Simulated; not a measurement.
# Ti-Re-Ti stack of (111) layers: lattice stability ahead of a resistivity run, part 2 of 3

The plan: relax Ti-Re-Ti stack of (111) layers, check its phonons, and, if the lattice is stable, compute its Eliashberg function and ρ(T).

DFT PBEsol, scalar-relativistic, plane waves, PAW; PAW set soft_1.

So far: The starting structure; Relaxation.

## (3) Relaxing tightly for phonons

No force is left; the cell is relaxed once more with another smearing and tight thresholds.

The input, input.yaml:

```yaml
crystal:
  lattice:
    - [2.7225101706, -2.8581e-06, 0.0]
    - [-1.3612526101, 2.3577643988, 0.0]
    - [0.0, 0.0, 32.7808944788]
  atoms:
    - { symbol: Ti, position: [0.0, 0.0, 0.1651695261] }
    - { symbol: Re, position: [0.3333333333, 0.6666666667, 0.2362725338] }
    - { symbol: Ti, position: [0.6666666667, 0.3333333333, 0.3073755415] }
  periodic: [true, true, false]
kpoints:
  mp_grid: { grid: [12, 12, 1] }
hamiltonian:
  xc: pbesol
  pseudopotentials: { kind: paw, paw: { folder: soft_1 }, xc_functional: pbe }
scf:
  occupations: { method: methfessel_paxton, width: 0.2 }
output:
  forces: true
  stress: true
  eigenvalues: true
  write_density: true
  write_potential: true
  elf: true
  volumetric_format: npy
relax:
  adjacent_minimum: "off"
  f_tol: 0.001
  max_steps: 60
  cell: { stress_2d_tol: 0.002 }
```

Run with:

```bash
> dft run input.yaml --threads 8 --pin off --max-ram 20480MiB --backend cpu --events-out ev --progress --plain --runs-dir out
```

Numbers of over 12 decimals in the logs are rounded to 6 here.

The log of the run:

```text
[the first part of the log is left out]
  E_paw        = -10612.350745  (= ΣΔE_a)
  E_vpaw       = -504.006720  (= ΣTr[D̂ρ^β])
  E_aug_tail   = -0.000110  (compensation charges beyond the density's cutoff)
  E_ewald      = 60829.094723
  E_core_change = 0.512096  (= ΣΔE_core)
  E_smearing   = -0.026875  (= −TS)
  E_closure    = -0.000000  (closes the sum)
  Σ components = -15684.008899   (vs F -15684.008899, Δ=0.00e0)
--- Forces (eV/Å), atoms counted from 1 ---
  atom   1  Ti     0.00000000    -0.00000000     0.00001997
  atom   2  Re     0.00000000     0.00000000     0.00000000
  atom   3  Ti    -0.00000000     0.00000000    -0.00001997
  max |Σ_I F_I| component: 5.78e-19 eV/Å
--- 2D stress c σ (N/m, compression-positive) ---
        0.001681       0.000000       0.000000
        0.000000       0.001681      -0.000000
        0.000000      -0.000000       0.000000
  P = ½ c Tr σ = 0.0017 N/m
--- Band table (eV; the first three rows and the last of 19) ---
[...]
--- Relaxed structure (5 steps of the walk, 4 accepted, 1 SCFs on fresh bases) ---
[...]
cell:  # Å, volume = 210.4615 Å³
    - [2.722768, -2.85837773326461e-6, 0]
    - [-1.361381, 2.357987, 0]
    - [0, 0, 32.7808944788]
  atoms:
    - { symbol: Ti, position: [0, 0, 0.165207] }
    - { symbol: Re, position: [0.333333, 0.666667, 0.236273] }
    - { symbol: Ti, position: [0.666667, 0.333333, 0.307338] }
```

Wall time 7.6 s (8 threads of Arm Neoverse V2, shared host); peak memory 0.72 GiB.

Little changed from the start: no atom moved by 0.005 Å and no cell edge by 0.1 %.

ELF in the ca plane at fractional y = 0.000, with atoms of Ti within 0.2 Å of it. It is the smooth field of the valence electrons, not physical close to the nuclei.

Values, 5 rows by 16 columns, each cell a mean:
```
0.00 0.00 0.04 0.09 0.20 0.69 0.32 0.38 0.36 0.29 0.35 0.53 0.26 0.04 0.00 0.00
0.00 0.01 0.06 0.24 0.22 0.27 0.26 0.30 0.30 0.21 0.20 0.25 0.18 0.03 0.00 0.00
0.00 0.01 0.06 0.32 0.39 0.20 0.31 0.35 0.32 0.23 0.27 0.17 0.16 0.03 0.00 0.00
0.00 0.01 0.05 0.18 0.16 0.44 0.25 0.30 0.30 0.21 0.19 0.34 0.21 0.03 0.00 0.00
0.00 0.00 0.03 0.07 0.25 0.70 0.35 0.44 0.40 0.34 0.47 0.61 0.28 0.04 0.00 0.00
```
Columns run along c (16.0 Å, from fractional 0.00 to 0.49 of the cell), rows up along a (2.7 Å). Atoms in or near the plane, at fractional coordinates: Ti at (0.17, 0.00).

Valence density in the ca plane at fractional y = 0.000, with atoms of Ti within 0.2 Å of it. It is the smooth field of the valence electrons, not physical close to the nuclei.

Ten steps, logarithmic in the rise over the least value, from '0' (0 e/Å³) to '9' (11 e/Å³), each cell a mean:
```
00000000000036997422333222222211000000000000
00000000000024675323343322222211000000000000
00000000000112343223454322344211000000000000
00000000000112222223565432344311000000000000
00000000000112232223455322344311000000000000
00000000000013564223444322233211000000000000
00000000000026887322333222222211000000000000
00000000000037998422333222222211000000000000
```
Columns run along c (16.0 Å, from fractional 0.00 to 0.49 of the cell), rows up along a (2.7 Å). Atoms in or near the plane, at fractional coordinates: Ti at (0.17, 0.00).

Electrostatic potential energy in the ca plane at fractional y = 0.000, with atoms of Ti within 0.2 Å of it. With pseudopotentials it is smooth inside the atoms' cores, unlike the true potential.

Ten even steps from '0' (-41 eV) to '9' (0 eV), each cell a mean:
```
99999999999851000488888999888899999999999999
99999999999873102688767898877889999999999999
99999999999987556887424788744689999999999999
99999999999998888886202688533589999999999999
99999999999988777887313688633689999999999999
99999999999985224788656788766789999999999999
99999999999862000588878899888899999999999999
99999999999850000389888999988899999999999999
```
Columns run along c (16.0 Å, from fractional 0.00 to 0.49 of the cell; values clipped at the 3rd and 97th percentile), rows up along a (2.7 Å). Atoms in or near the plane, at fractional coordinates: Ti at (0.17, 0.00).

## (4) Phonons: q 2×2×1, k 6×6×1

Before any scattering is computed, the phonons show whether the structure is a minimum.

The input, input.yaml:

```yaml
crystal:
  lattice:
    - [2.7227676915, -2.8584e-06, 0.0]
    - [-1.3613813703, 2.3579874186, 0.0]
    - [0.0, 0.0, 32.7808944788]
  atoms:
    - { symbol: Ti, position: [0.0, 0.0, 0.165207] }
    - { symbol: Re, position: [0.3333333333, 0.6666666667, 0.2362725338] }
    - { symbol: Ti, position: [0.6666666667, 0.3333333333, 0.3073380676] }
  periodic: [true, true, false]
kpoints:
  mp_grid: { grid: [6, 6, 1] }
hamiltonian:
  xc: pbesol
  pseudopotentials: { kind: paw, paw: { folder: soft_1 }, xc_functional: pbe }
scf:
  occupations: { method: methfessel_paxton, width: 0.2 }
output:
  eigenvalues: true
phonons:
  method: dfpt
  qmesh: [2, 2, 1]
  temperatures: { t_max: 1000, t_step: 50 }
  qpath:
    path:
      - [0.0, 0.0, 0.0]
      - [0.5, 0.0, 0.0]
      - [0.33333333, 0.33333333, 0.0]
      - [0.0, 0.0, 0.0]
    npoints: 10
```

The log of the run:

```text
Warning: crystal.symmetry: narrowed to the stabiliser of the run's FFT grids — unitary ops 12 → 6. A phonons.method: dfpt run fills in the rows of the dynamical matrix that it does not solve by its symmetry operations, which is exact only for operations that map its FFT grids onto themselves: filled in by any other, the frequencies could depend on the order in which like atoms are typed, or, by more than the grids' own error, on where the crystal sits among the grids' points. Excluded: 6 operations. The run can therefore solve more perturbations, solve them on more k-points, or both, and cost more. [rest of the remark cut]
[...]
Crystal: 3 atoms, lattice volume = 210.461 Å³
Basis set: ecut = 420 eV, 4159 PW (Γ), exchange–correlation on 40×40×450 points (8 copies of the dense FFT grid, shifted against one another)
Bands: 24, of which v1, the nominal top of the filled ones, is band 20 counted from 1 (19 counted from 0)
Symmetry: 12 space group operations
k-points: 7 of 36 (irreducible under 6 space group operations, time reversal used)
[...]
SCF iter   1: F=—  HF=-15686.148548 eV  |F-HF|=—  |Δ(HF+E_count)|=         —  Δρ=3.06e-2  dr2=1.41e1  ethr=3.10e-3  ⟨swp⟩=13.3  Hψ=2784  notcnv=0
automatic band count: the SCF goes on with 28 bands, as 24 were too few: they end inside the smearing window of the response
[...]
SCF iter   2: F=—  HF=-15684.999629 eV  |F-HF|=—  |Δ(HF+E_count)|=    1.15e0  S|Δr|=    0.00e0  Δρ=2.53e-2  dr2=1.21e1  ethr=3.10e-3  ⟨swp⟩=4.4  Hψ=582  notcnv=1  defer=9
[...]
SCF iter  15: F=-15684.051140 eV  HF=-15684.051140 eV  |F-HF|=0.00e0  |Δ(HF+E_count)|=  3.35e-10  S|Δr|=    0.00e0  Δρ=3.93e-8  dr2=3.93e-12  ethr=1.00e-12  ⟨swp⟩=20.6  Hψ=1891  notcnv=0
SCF 1 converged in 15 iterations: F = -15684.051140 eV  dr2 = 3.93e-12
[...]
phonons: the bands overlap, so this run is a metal and interpolates without the dipole-dipole term. If the crystal is really an insulator or semiconductor, its LO-TO splitting is missing
NSCF: frozen V_eff on 7 k-points
WARN: eigensolver did not converge (k=3): 1 band(s) unlocked after 2 eigensolves, warm-restarted (20 sweeps on the last) at ethr=1.64e-12 eV (storage-precision floor; scheduled 1.00e-12 eV) (lowest unlocked band 27, counted from 0; max residual 7.05e-6 eV among the unlocked bands, 7.05e-6 eV over every band; other slots of this pass that fall short are told together in one closing line; warning suppressed until the next SCF loop or pass starts)
WARN: eigensolver did not converge in 3 slots of this pass, the one above among them; of largest residual over every band (k=5): 1 band(s) unlocked (lowest unlocked band 27, counted from 0; max residual 5.65e-5 eV among the unlocked bands, 5.65e-5 eV over every band); of lowest unlocked band (k=3): band 27
[...]
DFPT response loops at q = (0, 0, 0) (fractional): preconditioner auto → none (partly filled bands, converged f_vac=0.717); β = 0.50; Broyden in place of MSR1
[...]
SCF converged after 15 iterations
Stability not checked: this state was not tested for a lower state beside it, because cold or Methfessel-Paxton smearing, or corrected tetrahedra, fill the levels in a way that the test cannot read (fill_not_monotonic; see scf.lower_state_search)
Free energy (F): -15684.051140 eV
[...]
Internal energy: -15684.028191 eV  (E = F + TS)
E sigma→0 (E₀):  -15684.045403 eV
Entropy (-TS):   -0.022949 eV (-7.650 meV/atom)
Fermi energy:    -4.465751 eV
[...]
--- Band table (eV; the first three rows and the last of 7) ---
  k-point 0: bands = [... 16 lower, -5.6092, -5.6092, -4.9162, -4.7187, -4.3926, -3.7988, -3.7988, -3.4038, ... 4 higher]
  k-point 1: bands = [... 16 lower, -5.9124, -5.6149, -4.6045, -4.4521, -4.3925, -4.0687, -3.8013, -3.6413, ... 4 higher]
  k-point 2: bands = [... 16 lower, -5.8504, -5.3157, -4.6596, -4.4174, -4.1255, -3.7896, -2.4730, -2.3700, ... 4 higher]
  k-point 6: bands = [... 16 lower, -6.8720, -4.6646, -4.3638, -4.3638, -4.3149, -4.2328, -2.9645, -2.9645, ... 4 higher]
--- Phonons (Γ-DFPT): 6 representative perturbations + reference (Σ response iterations 41) ---
  ASR residual: 1.070e-4 → 0.000e0 eV/Å²; symmetrization residual: 3.401e-5 eV/Å²
  The last average, over the group as it would stand without the narrowing to the FFT grids, took up to 7.411e-6 eV/Å² of the zone centre's force constants
  ASR residual per site (eV/Å²): 2.40e-5 1.07e-4 1.01e-5
  Γ frequencies (cm⁻¹): -107.88 -107.88 -90.34 -90.34 0.00 0.00 0.00 172.51 240.66
--- Phonons (arbitrary-q DFPT): 2 irreducible q on the 2×2×1 mesh ---
  q = [0.0000, 0.0000, 0.0000] (star 1, of the zone-centre solve; hermiticity 4.69e-6, symmetrization 1.26e-6, taken by the last average 5.50e-7): -107.88 -107.88 -90.34 -90.34 -0.00 0.00 0.00 172.51 240.66
  q = [0.0000, -0.5000, 0.0000] (star 3, 9 solved perturbations in 159 linear systems a pass and spin channel, the states on 20 of 36 k-point pairs; hermiticity 1.72e-6, symmetrization 8.06e-7, taken by the last average 3.63e-7): -71.84 -60.52 92.64 92.99 104.49 122.33 181.41 225.31 252.73
  sum rule: each row above includes the acoustic sum rule's correction from the zone centre's row sums; it moved no ω² by more than (0.40 cm⁻¹)²
  mesh force constants: q→R imaginary residual 1.35e-17; ASR residual 1.070e-4 → 0.000e0 eV/Å²; symmetrization residual 5.329e-15 eV/Å²
  interpolated dispersion: 31 rows × 9 modes
  density of states and harmonic sums: on the 26×26×1 q-mesh, interpolated from the force constants of a 2×2×1 supercell (no non-analytic term)
  largest difference from the sums on the solved wave vectors: F 2.20e-1 eV, S 2.99e-4 and C_V 8.07e-5 eV/K
  zero-point energy: 0.058170 eV/cell   skipped modes (ω ≤ 0): 172, of them read as no rigid motion or as one in doubt: 169 (2.331e0 modes/cell left out, lowest -107.88 cm⁻¹)   left out of the sums: 2.60e-1 of the cell's modes: C_V's classical limit lies that fraction below 3 k_B per atom; for a crystal, a wire or a layer, F and S can be off by more, and a phonons.interpolated_qmesh denser along its periods is the remedy for the sampling
```

The job ended after 28 s (8 threads; peak memory 1.1 GiB).

This step gave:

```
share of imaginary modes in the plain interpolation between solved wavevectors : 0.259
highest frequency, solved or plainly interpolated                              : 252.7 cm⁻¹
```

Solved on the 2×2×1 mesh alone; all other wavevectors are interpolated. The phonon branches at the labelled points (cm⁻¹):

| point | branch 1 | branch 2 | branch 3 | branch 4 | branch 5 | branch 6 | branch 7 | branch 8 | branch 9 |
| --- | --- | --- | --- | --- | --- | --- | --- | --- | --- |
| Γ | -108 | -108 | -90 | -90 | 0 | 0 | 0 | 172 | 241 |
| halfway | -90 | -39 | -22 | 58 | 69 | 139 | 150 | 176 | 210 |
| M | -72 | -60 | 93 | 93 | 104 | 122 | 181 | 225 | 253 |
| halfway | -54 | -24 | 95 | 109 | 132 | 135 | 179 | 215 | 241 |
| K | -26 | -26 | 106 | 129 | 129 | 173 | 199 | 199 | 215 |
| halfway | -50 | -36 | -26 | 72 | 85 | 144 | 172 | 180 | 203 |
| Γ | -108 | -108 | -90 | -90 | 0 | 0 | 0 | 172 | 241 |

The phonon branches as a text plot (rows in cm⁻¹):

```
    245 |***            ************                         ****
    230 |   ****      **    ****    ****     **          ****
    215 |       ******  ****    *****   **********    ***
    200 |             **             ********  *******
    185 |           ********************   **       **
    170 |*************                *******************  ******
    155 |         **                 *         *****     **
    140 |         ********         ******  **       *****
    125 |       **        **********    *******       ***
    110 |     ****          *****************  ***       **
     95 |               *************        **   **
     80 |     **    ******                          *****  **
     65 |   **    ******                       ***  **     **
     50 |     ****  **                            **     **
     35 | ****  **                                    ***    ***
     20 | **                         *
      5 |*                          * **                 **     *
    -10 |                               *  *********       *****
    -25 |     **  ****             *    ***  *********
    -40 |         **  ****        *  ***   **       *****
    -55 |   **  **        ***********               *********
    -70 |     **        ********                      *******
    -85 |*****    ******                                 ********
   -100 |*********                                         ******
         Γ                   M           K                      Γ
```

Among the solved wavevectors the lowest mode, translations apart, is -108 cm⁻¹, imaginary.

(Part 2 of 3 ends here.)

[Logs are printed without paths, hosts, clocks, repeated set-up lines and the standing remarks that a program may print on its own settings, such as how far it seeks lower states.]

[Hosts, paths, dates, database ids (printed as entryN), source tags and the programs' standing remarks are cut or masked in the printed files.]
